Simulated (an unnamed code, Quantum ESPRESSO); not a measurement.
# Equation of state of zinc blende AlP

How stiff is zinc blende AlP under hydrostatic load? Each row scales the relaxed cell evenly and relaxes the atoms. The phase is followed to these pressures whether or not it stays the stable one.

Calculated with Quantum ESPRESSO 7.5, PBEsol, GBRV 1.5 ultrasoft potentials, cutoff 680 eV, Fermi–Dirac smearing 0.02 eV, k-mesh 9×9×9, no spin polarisation, no spin-orbit coupling.

Reference cell, relaxed at zero pressure with PBEsol (F-43m): a = 3.8662 Å, b = 3.8662 Å, c = 3.8662 Å, α = 60.00°, β = 60.00°, γ = 60.00°.

```csv
atom,x,y,z
P,0.7500,0.7500,0.7500
Al,0.0000,0.0000,0.0000
```

```csv
V (Å³/atom),V/V0,P (GPa),E − E0 (meV/atom)
19.2061,0.9400,6.103,22.2
19.6148,0.9600,3.856,9.5
20.0234,0.9800,1.828,2.3
20.8407,1.0200,−1.651,2.1
21.2494,1.0400,−3.141,8.3
```

V0 = 20.4321 Å³ an atom, where the residual pressure P0 is 0.000 GPa. **Question.** Fit the Birch–Murnaghan law and give the pressure and the energy at V = 21.6580 Å³ an atom, a row left out above.

With the Eulerian strain f = ½[(V0/V)^(2/3) − 1] and F = (P − P0)/[3f(1 + 2f)^(5/2)], the third-order law is the line F = B0 + (3/2) B0 (B′ − 4) f.

| f | F (GPa) |
| --- | --- |
| 0.02106 | 87.14 |
| 0.01379 | 87.05 |
| 0.00678 | 86.89 |
| −0.00656 | 86.75 |
| −0.01290 | 86.62 |

A straight line through the 5 rows: the means are 0.004434 for f and 86.89 for F, Σ(Δx)² = 0.0007908 and ΣΔxΔy = 0.01187, so the slope is 0.01187/0.0007908 = 15.014 and the intercept 86.89 − (15.014)(0.004434) = 86.823.

Hence B0 = 86.8 GPa and B′ = 4 + (15.0)/(1.5 × 86.8) = 4.12. For the withheld volume f = −0.01905, F = 86.54 GPa and P = −4.49 GPa, an extrapolation past the fitted rows. The run itself gives −4.49 GPa, so the estimate misses by 0.00 GPa, a rounding's worth.

Integrating the same law gives E − E0 = (9/2) B0 V0 f²[1 + (B′ − 4) f] + P0(V0 − V), with 1 GPa Å³ = 6.2415 meV: 18.0 meV an atom. The run itself gives 18.0 meV, so the estimate misses by 0.0 meV, a rounding's worth.

The same fit over all rows at other levels or in other programs gives B0 = 87 GPa with PBEsol (unnamed code).

Measured cost of this study's runs, whether or not they are used above (PBEsol, AlP, 2 atoms, k-mesh 9×9×9), on shared hosts:

| program | run | cutoff | hardware | runs | wall time |
| --- | --- | --- | --- | --- | --- |
| unnamed code | cell relaxation | 600 eV | 8 threads of Arm Neoverse V1 | 1 | 2.1 s |
| unnamed code | relaxation of atoms and bands | 600 eV | 8 threads of Arm Neoverse V1 | 7 | 1.3 to 2 s each |

[Logs are printed without paths, hosts, clocks, repeated set-up lines and the standing remarks that a program may print on its own settings, such as how far it seeks lower states.]
